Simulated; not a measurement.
Records of electronic-structure calculations.

```
! title: NaCu2Se2: relaxing a made-up structure
! method: DFT, PBEsol, plane-wave PAW, files of the set soft_1, scalar-relativistic, ferromagnetic start, cell and ions relaxed at zero pressure; PAW set soft_1
! program: unnamed code
! settings: cutoff 420 eV, 7×7×7 k-mesh, Fermi-Dirac occupations, smearing width 0.05 eV, collinear spin, PAW set soft 1, starting moments 0 0 0.6 0.6 0 μB
! cost: 1 run, 56 s in all on 4 threads of Arm Neoverse V2, shared host (the runs of this entry)
! notes: The program’s warnings: seeded moment not kept.
! space group, relaxed: I4/mmm
! conventional cell: a = 3.799, b = 3.799, c = 13.086 Å; α = 90.0°, β = 90.0°, γ = 90.0°
! volume per atom: 18.89 Å³ (guess 18.80)
! total moment: 0.00 μB in the cell of 5 atoms
CELL_PARAMETERS angstrom
0.00000 2.68657 6.54324
2.68600 0.00000 6.54324
2.68600 2.68657 0.00000
ATOMIC_POSITIONS crystal
Se 0.86612 0.86612 0.13388
Se 0.13388 0.13388 0.86612
Cu 0.75000 0.75000 0.75000
Cu 0.25000 0.25000 0.25000
Na 0.50000 0.50000 0.50000
```

```
! title: BaCuSnGe2, from a guessed structure to a relaxed one
! method: DFT, PBEsol, plane-wave PAW, files of the set soft_1, scalar-relativistic, ferromagnetic start, cell and ions relaxed at zero pressure; PAW set soft_1
! program: unnamed code
! settings: cutoff 420 eV, 8×8×8 k-mesh, Fermi-Dirac occupations, smearing width 0.05 eV, collinear spin, PAW set soft 1, starting moments 0 0 0 0 0.6 μB
! cost: 1 run, 84 s in all on 4 threads of Arm Neoverse V2, shared host (the runs of this entry)
! notes: The program’s warnings: seeded moment not kept. Spin-orbit coupling is left out, which can matter for elements this heavy.
! space group, relaxed: I4mm
! conventional cell: a = 4.666, b = 4.666, c = 10.306 Å; α = 90.0°, β = 90.0°, γ = 90.0°
! volume per atom: 22.44 Å³ (guess 23.55)
! total moment: 0.00 μB in the cell of 5 atoms
CELL_PARAMETERS angstrom
-2.33307 2.33307 5.15279
2.33307 -2.33307 5.15279
2.33307 2.33307 -5.15279
ATOMIC_POSITIONS crystal
Ba 0.99795 0.99795 0.00000
Sn 0.60332 0.60332 0.00000
Ge 0.75556 0.25556 0.50000
Ge 0.25556 0.75556 0.50000
Cu 0.34672 0.34672 0.00000
```

[Logs are printed without paths, hosts, clocks, repeated set-up lines and the standing remarks that a program may print on its own settings, such as how far it seeks lower states.]

[Hosts, paths, dates, database ids (printed as entryN), source tags and the programs' standing remarks are cut or masked in the printed files.]
